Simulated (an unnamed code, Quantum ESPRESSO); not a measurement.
# Fe(100), 5 layers against a metal electrode, part 4 of 9

How does the Fermi level of Fe(100), 5 layers move as charge is added against a counter-electrode?

Quantum ESPRESSO 7.5; plane-wave DFT, PBE, GBRV ultrasoft pseudopotentials; geometry by the unnamed code with PAW datasets.

So far. Step 5 (Self-consistent run): The run needed 35 iterations to bring the estimated error under 1e-08 Ry. The cell keeps a moment of 13.6 μB. Step 5 (Self-consistent run): The electrode's potential over the Fermi level goes from 2.986 to 3.870 eV, the far face's from 3.860 to 3.865 eV.

**6. Self-consistent run: charge 0.0124 e**

Input file q3.in:

```
&control
  prefix = 'q3'
  outdir = './out'
  pseudo_dir = './pseudo'
  calculation = 'scf'
  tprnfor = .true.
/
&system
  ibrav = 0
  nat = 5
  ntyp = 1
  ecutwfc = 40
  ecutrho = 200
  occupations = 'smearing'
  smearing = 'mv'
  degauss = 0.02
  assume_isolated = 'esm'
  esm_bc = 'bc3'
  tot_charge = 0.0124
  nspin = 2
  starting_magnetization(1) = 0.42
/
&electrons
  conv_thr = 1e-08
  mixing_beta = 0.4
  electron_maxstep = 120
  mixing_mode = 'local-TF'
  startingpot = 'file'
/
ATOMIC_SPECIES
  Fe  55.8450  fe_pbe_v1.5.uspp.F.UPF
CELL_PARAMETERS angstrom
  2.87000000000000 0.00000000000000 0.00000000000000
  0.00000000000000 2.87000000000000 0.00000000000000
  0.00000000000000 0.00000000000000 20.74000000000000
ATOMIC_POSITIONS crystal
  Fe  0.000000000000 0.000000000000 -0.015867203850
  Fe  0.500000000000 0.500000000000 0.053322767150
  Fe  0.000000000000 0.000000000000 0.122512738250
  Fe  0.500000000000 0.500000000000 0.191857729732
  Fe  -0.000000000000 0.000000000000 0.256947242423
K_POINTS automatic
  8 8 1 0 0 0
```

On the command line:

```bash
> cp -r out/q2.save out/q3.save
> OMP_NUM_THREADS=1 mpirun -n 4 pw.x -nk 4 -in q3.in > q3.out
```

The log of the run:

```text
[banner, memory and clock lines left out]
Program PWSCF v.7.5 starts
[...]
Message from routine setup:
[...]
number of electrons       =        79.99
     number of Kohn-Sham states=           48
     kinetic-energy cutoff     =      40.0000  Ry
     charge density cutoff     =     200.0000  Ry
[...]
number of k points=    15  Marzari-Vanderbilt smearing, width (Ry)=  0.0200
[...]
Dense  grid:    55129 G-vectors     FFT dimensions: (  25,  25, 180)
[...]
The initial density is read from file :
[...]
negative rho (up, down):  3.296E-04 7.003E-04
     Starting wfcs are   65 randomized atomic wfcs
[...]
negative rho (up, down):  2.992E-04 6.057E-04
[...]
estimated scf accuracy    <       1.30896293 Ry
     total magnetization       =    13.46 Bohr mag/cell
     absolute magnetization    =    14.07 Bohr mag/cell
[...]
negative rho (up, down):  2.278E-04 5.307E-04
[...]
estimated scf accuracy    <       0.41682940 Ry
     total magnetization       =    13.55 Bohr mag/cell
     absolute magnetization    =    14.17 Bohr mag/cell
[...]
negative rho (up, down):  2.302E-04 5.112E-04
[...]
estimated scf accuracy    <       0.04165488 Ry
     total magnetization       =    13.60 Bohr mag/cell
     absolute magnetization    =    14.21 Bohr mag/cell
[...]
negative rho (up, down):  1.999E-04 4.561E-04
[...]
estimated scf accuracy    <       0.00726714 Ry
     total magnetization       =    13.57 Bohr mag/cell
     absolute magnetization    =    14.18 Bohr mag/cell
[...]
negative rho (up, down):  1.609E-04 4.139E-04
[...]
estimated scf accuracy    <       0.01175021 Ry
     total magnetization       =    13.61 Bohr mag/cell
     absolute magnetization    =    14.22 Bohr mag/cell
[...]
negative rho (up, down):  8.011E-05 3.064E-04
[...]
estimated scf accuracy    <       0.00625468 Ry
     total magnetization       =    13.61 Bohr mag/cell
     absolute magnetization    =    14.23 Bohr mag/cell
[...]
negative rho (up, down):  6.403E-05 2.805E-04
[...]
estimated scf accuracy    <       0.00067714 Ry
     total magnetization       =    13.62 Bohr mag/cell
     absolute magnetization    =    14.23 Bohr mag/cell
[...]
negative rho (up, down):  6.984E-05 3.011E-04
[...]
estimated scf accuracy    <       0.00042353 Ry
     total magnetization       =    13.62 Bohr mag/cell
     absolute magnetization    =    14.23 Bohr mag/cell
[...]
negative rho (up, down):  7.630E-05 3.272E-04
[...]
estimated scf accuracy    <       0.00008469 Ry
     total magnetization       =    13.62 Bohr mag/cell
     absolute magnetization    =    14.23 Bohr mag/cell
[...]
negative rho (up, down):  7.634E-05 3.297E-04
[...]
estimated scf accuracy    <       0.00032435 Ry
     total magnetization       =    13.62 Bohr mag/cell
     absolute magnetization    =    14.23 Bohr mag/cell
[...]
negative rho (up, down):  7.809E-05 3.318E-04
[...]
estimated scf accuracy    <       0.00040441 Ry
     total magnetization       =    13.62 Bohr mag/cell
     absolute magnetization    =    14.23 Bohr mag/cell
[...]
negative rho (up, down):  9.572E-05 3.697E-04
[...]
estimated scf accuracy    <       0.00026287 Ry
     total magnetization       =    13.62 Bohr mag/cell
     absolute magnetization    =    14.23 Bohr mag/cell
[...]
negative rho (up, down):  1.532E-04 4.834E-04
[...]
estimated scf accuracy    <       0.00002935 Ry
     total magnetization       =    13.62 Bohr mag/cell
     absolute magnetization    =    14.23 Bohr mag/cell
[...]
negative rho (up, down):  2.271E-04 5.948E-04
[...]
estimated scf accuracy    <       0.00010728 Ry
     total magnetization       =    13.62 Bohr mag/cell
     absolute magnetization    =    14.23 Bohr mag/cell
[...]
negative rho (up, down):  2.624E-04 6.405E-04
[...]
estimated scf accuracy    <       0.00006602 Ry
     total magnetization       =    13.62 Bohr mag/cell
     absolute magnetization    =    14.23 Bohr mag/cell
[...]
negative rho (up, down):  3.391E-04 7.248E-04
[...]
estimated scf accuracy    <       0.00004711 Ry
     total magnetization       =    13.62 Bohr mag/cell
     absolute magnetization    =    14.23 Bohr mag/cell
[...]
negative rho (up, down):  3.179E-04 7.030E-04
[...]
estimated scf accuracy    <       0.00000549 Ry
     total magnetization       =    13.62 Bohr mag/cell
     absolute magnetization    =    14.23 Bohr mag/cell
[...]
negative rho (up, down):  3.212E-04 7.071E-04
[...]
estimated scf accuracy    <       0.00000177 Ry
     total magnetization       =    13.62 Bohr mag/cell
     absolute magnetization    =    14.23 Bohr mag/cell
[...]
negative rho (up, down):  3.186E-04 7.043E-04
[...]
estimated scf accuracy    <       0.00000240 Ry
     total magnetization       =    13.62 Bohr mag/cell
     absolute magnetization    =    14.23 Bohr mag/cell
[...]
negative rho (up, down):  3.160E-04 7.015E-04
[...]
estimated scf accuracy    <       0.00000246 Ry
     total magnetization       =    13.62 Bohr mag/cell
     absolute magnetization    =    14.23 Bohr mag/cell
[...]
negative rho (up, down):  3.308E-04 7.176E-04
[...]
estimated scf accuracy    <       0.00000315 Ry
     total magnetization       =    13.62 Bohr mag/cell
     absolute magnetization    =    14.23 Bohr mag/cell
[...]
negative rho (up, down):  3.514E-04 7.417E-04
[...]
estimated scf accuracy    <       0.00000190 Ry
     total magnetization       =    13.62 Bohr mag/cell
     absolute magnetization    =    14.23 Bohr mag/cell
[...]
negative rho (up, down):  3.412E-04 7.301E-04
[...]
estimated scf accuracy    <       0.00000144 Ry
     total magnetization       =    13.62 Bohr mag/cell
     absolute magnetization    =    14.23 Bohr mag/cell
[...]
negative rho (up, down):  3.445E-04 7.336E-04
[...]
estimated scf accuracy    <       0.00000068 Ry
     total magnetization       =    13.62 Bohr mag/cell
     absolute magnetization    =    14.23 Bohr mag/cell
[...]
negative rho (up, down):  3.469E-04 7.356E-04
[...]
estimated scf accuracy    <       0.00000024 Ry
     total magnetization       =    13.62 Bohr mag/cell
     absolute magnetization    =    14.23 Bohr mag/cell
[...]
negative rho (up, down):  3.424E-04 7.297E-04
[...]
estimated scf accuracy    <       0.00000006 Ry
     total magnetization       =    13.62 Bohr mag/cell
     absolute magnetization    =    14.23 Bohr mag/cell
[...]
negative rho (up, down):  3.406E-04 7.276E-04
[...]
estimated scf accuracy    <       0.00000001 Ry
     total magnetization       =    13.62 Bohr mag/cell
     absolute magnetization    =    14.23 Bohr mag/cell
[...]
negative rho (up, down):  3.404E-04 7.271E-04
[...]
the Fermi energy is    -4.7866 ev
!    total energy              =   -1251.54640771 Ry
     estimated scf accuracy    <          5.2E-09 Ry
     smearing contrib. (-TS)   =       0.00180880 Ry
     internal energy E=F+TS    =   -1251.54821651 Ry
[...]
one-electron contribution =  -69561.26703161 Ry
     hartree contribution      =   34760.83738663 Ry
     xc contribution           =    -146.03118737 Ry
     ewald contribution        =   33694.91261583 Ry
     total magnetization       =    13.62 Bohr mag/cell
     absolute magnetization    =    14.23 Bohr mag/cell
     convergence has been achieved in  28 iterations
     negative rho (up, down):  3.404E-04 7.271E-04
[...]
Total force =     0.025096     Total SCF correction =     0.000682
[...]
```

Read from the output:

```
Fermi energy                                                   : -4.787 eV
magnetization                                                  : 13.62 μB
site moments                                                   : 3.001, 2.479, 2.619, 2.420, 2.979 μB
vacuum line at the lower end of the cell, over the Fermi level : 3.863 eV
slope of the potential above                                   : 0.2749 eV/Å
vacuum line at the upper end of the cell, over the Fermi level : 4.788 eV
```

The electrode's potential over the Fermi level goes from 3.870 to 4.788 eV, the far face's from 3.865 to 3.863 eV.

**7. Ground state: charge 0.0247 e**

q4.in, as its differences from the input of step 6:

```diff
@@ -1,3 +1,3 @@
 &control
-  prefix = 'q3'
+  prefix = 'q4'
   outdir = './out'
@@ -18,3 +18,3 @@
   esm_bc = 'bc3'
-  tot_charge = 0.0124
+  tot_charge = 0.0247
   nspin = 2
```

On the command line:

```bash
> cp -r out/q3.save out/q4.save
> OMP_NUM_THREADS=1 mpirun -n 4 pw.x -nk 4 -in q4.in > q4.out
```

The log of the run:

```text
[banner, memory and clock lines left out]
Program PWSCF v.7.5 starts
[...]
Message from routine setup:
[...]
number of electrons       =        79.98
     number of Kohn-Sham states=           48
     kinetic-energy cutoff     =      40.0000  Ry
     charge density cutoff     =     200.0000  Ry
[...]
number of k points=    15  Marzari-Vanderbilt smearing, width (Ry)=  0.0200
[...]
Dense  grid:    55129 G-vectors     FFT dimensions: (  25,  25, 180)
[...]
The initial density is read from file :
[...]
negative rho (up, down):  3.403E-04 7.270E-04
     Starting wfcs are   65 randomized atomic wfcs
[...]
negative rho (up, down):  3.348E-04 6.443E-04
[...]
estimated scf accuracy    <       1.27906016 Ry
     total magnetization       =    13.47 Bohr mag/cell
     absolute magnetization    =    14.07 Bohr mag/cell
[...]
negative rho (up, down):  2.571E-04 5.717E-04
[...]
estimated scf accuracy    <       0.37584139 Ry
     total magnetization       =    13.57 Bohr mag/cell
     absolute magnetization    =    14.19 Bohr mag/cell
[...]
negative rho (up, down):  2.372E-04 5.269E-04
[...]
estimated scf accuracy    <       0.05361027 Ry
     total magnetization       =    13.59 Bohr mag/cell
     absolute magnetization    =    14.20 Bohr mag/cell
[...]
negative rho (up, down):  1.812E-04 4.396E-04
[...]
estimated scf accuracy    <       0.00591167 Ry
     total magnetization       =    13.59 Bohr mag/cell
     absolute magnetization    =    14.20 Bohr mag/cell
[...]
negative rho (up, down):  1.504E-04 4.078E-04
[...]
estimated scf accuracy    <       0.01493150 Ry
     total magnetization       =    13.61 Bohr mag/cell
     absolute magnetization    =    14.22 Bohr mag/cell
[...]
negative rho (up, down):  1.672E-04 4.295E-04
[...]
estimated scf accuracy    <       0.00575892 Ry
     total magnetization       =    13.62 Bohr mag/cell
     absolute magnetization    =    14.24 Bohr mag/cell
[...]
negative rho (up, down):  8.394E-05 3.237E-04
[...]
estimated scf accuracy    <       0.00631657 Ry
     total magnetization       =    13.63 Bohr mag/cell
     absolute magnetization    =    14.24 Bohr mag/cell
[...]
negative rho (up, down):  6.930E-05 3.044E-04
[...]
estimated scf accuracy    <       0.00061655 Ry
     total magnetization       =    13.63 Bohr mag/cell
     absolute magnetization    =    14.24 Bohr mag/cell
[...]
negative rho (up, down):  7.700E-05 3.318E-04
[...]
estimated scf accuracy    <       0.00024718 Ry
     total magnetization       =    13.63 Bohr mag/cell
     absolute magnetization    =    14.24 Bohr mag/cell
[...]
negative rho (up, down):  8.917E-05 3.639E-04
[...]
estimated scf accuracy    <       0.00027943 Ry
     total magnetization       =    13.62 Bohr mag/cell
     absolute magnetization    =    14.24 Bohr mag/cell
[...]
negative rho (up, down):  9.932E-05 3.852E-04
[...]
estimated scf accuracy    <       0.00013227 Ry
     total magnetization       =    13.62 Bohr mag/cell
     absolute magnetization    =    14.24 Bohr mag/cell
[...]
negative rho (up, down):  1.416E-04 4.707E-04
[...]
estimated scf accuracy    <       0.00018358 Ry
     total magnetization       =    13.62 Bohr mag/cell
     absolute magnetization    =    14.24 Bohr mag/cell
[...]
negative rho (up, down):  2.194E-04 5.916E-04
[...]
estimated scf accuracy    <       0.00022519 Ry
     total magnetization       =    13.62 Bohr mag/cell
     absolute magnetization    =    14.24 Bohr mag/cell
[...]
negative rho (up, down):  2.548E-04 6.408E-04
[...]
estimated scf accuracy    <       0.00004419 Ry
     total magnetization       =    13.63 Bohr mag/cell
     absolute magnetization    =    14.24 Bohr mag/cell
[...]
negative rho (up, down):  2.583E-04 6.438E-04
[...]
estimated scf accuracy    <       0.00003395 Ry
     total magnetization       =    13.63 Bohr mag/cell
     absolute magnetization    =    14.24 Bohr mag/cell
[...]
negative rho (up, down):  2.642E-04 6.496E-04
[...]
estimated scf accuracy    <       0.00003307 Ry
     total magnetization       =    13.63 Bohr mag/cell
     absolute magnetization    =    14.24 Bohr mag/cell
[...]
negative rho (up, down):  2.767E-04 6.605E-04
[...]
estimated scf accuracy    <       0.00002050 Ry
     total magnetization       =    13.63 Bohr mag/cell
     absolute magnetization    =    14.24 Bohr mag/cell
[...]
negative rho (up, down):  3.226E-04 7.147E-04
[...]
estimated scf accuracy    <       0.00000295 Ry
     total magnetization       =    13.63 Bohr mag/cell
     absolute magnetization    =    14.24 Bohr mag/cell
[...]
negative rho (up, down):  3.266E-04 7.209E-04
[...]
estimated scf accuracy    <       0.00000068 Ry
     total magnetization       =    13.63 Bohr mag/cell
     absolute magnetization    =    14.24 Bohr mag/cell
[...]
negative rho (up, down):  3.451E-04 7.432E-04
[...]
estimated scf accuracy    <       0.00000034 Ry
     total magnetization       =    13.63 Bohr mag/cell
     absolute magnetization    =    14.24 Bohr mag/cell
[...]
negative rho (up, down):  3.493E-04 7.488E-04
[...]
estimated scf accuracy    <       0.00000014 Ry
     total magnetization       =    13.63 Bohr mag/cell
     absolute magnetization    =    14.24 Bohr mag/cell
[...]
negative rho (up, down):  3.541E-04 7.535E-04
[...]
estimated scf accuracy    <       0.00000012 Ry
     total magnetization       =    13.63 Bohr mag/cell
     absolute magnetization    =    14.24 Bohr mag/cell
[...]
negative rho (up, down):  3.482E-04 7.471E-04
[...]
estimated scf accuracy    <       0.00000022 Ry
     total magnetization       =    13.63 Bohr mag/cell
     absolute magnetization    =    14.24 Bohr mag/cell
[...]
negative rho (up, down):  3.521E-04 7.509E-04
[...]
estimated scf accuracy    <       0.00000006 Ry
     total magnetization       =    13.63 Bohr mag/cell
     absolute magnetization    =    14.24 Bohr mag/cell
[...]
negative rho (up, down):  3.508E-04 7.495E-04
[...]
estimated scf accuracy    <       0.00000006 Ry
     total magnetization       =    13.63 Bohr mag/cell
     absolute magnetization    =    14.24 Bohr mag/cell
[...]
negative rho (up, down):  3.508E-04 7.496E-04
[...]
estimated scf accuracy    <       0.00000002 Ry
     total magnetization       =    13.63 Bohr mag/cell
     absolute magnetization    =    14.24 Bohr mag/cell
[...]
negative rho (up, down):  3.500E-04 7.486E-04
[...]
the Fermi energy is    -5.7202 ev
!    total energy              =   -1251.54127792 Ry
     estimated scf accuracy    <          4.3E-09 Ry
     smearing contrib. (-TS)   =       0.00182778 Ry
     internal energy E=F+TS    =   -1251.54310570 Ry
[...]
one-electron contribution =  -69555.75960272 Ry
     hartree contribution      =   34755.33132775 Ry
     xc contribution           =    -146.02744655 Ry
     ewald contribution        =   33694.91261583 Ry
     total magnetization       =    13.63 Bohr mag/cell
     absolute magnetization    =    14.24 Bohr mag/cell
     convergence has been achieved in  27 iterations
     negative rho (up, down):  3.500E-04 7.486E-04
[...]
Total force =     0.025060     Total SCF correction =     0.000704
[...]
```

Read from the output:

```
Fermi energy                                                   : -5.720 eV
magnetization                                                  : 13.63 μB
absolute magnetization                                         : 14.24 μB
site moments                                                   : 3.001, 2.479, 2.618, 2.420, 2.985 μB
vacuum line at the lower end of the cell, over the Fermi level : 3.860 eV
slope of the potential above                                   : 0.5454 eV/Å
vacuum line at the upper end of the cell, over the Fermi level : 5.722 eV
```

The electrode's potential over the Fermi level goes from 4.788 to 5.722 eV, the far face's from 3.863 to 3.860 eV.

[end of part 4 of 9]

[Logs are printed without paths, hosts, clocks, repeated set-up lines and the standing remarks that a program may print on its own settings, such as how far it seeks lower states.]

[Hosts, paths, dates, database ids (printed as entryN), source tags and the programs' standing remarks are cut or masked in the printed files.]

[Maps of the electrostatic potential energy from the unnamed code leave out the sawtooth potential of an applied field or a dipole correction, so their vacuum need not be flat; planar profiles and work functions include it.]
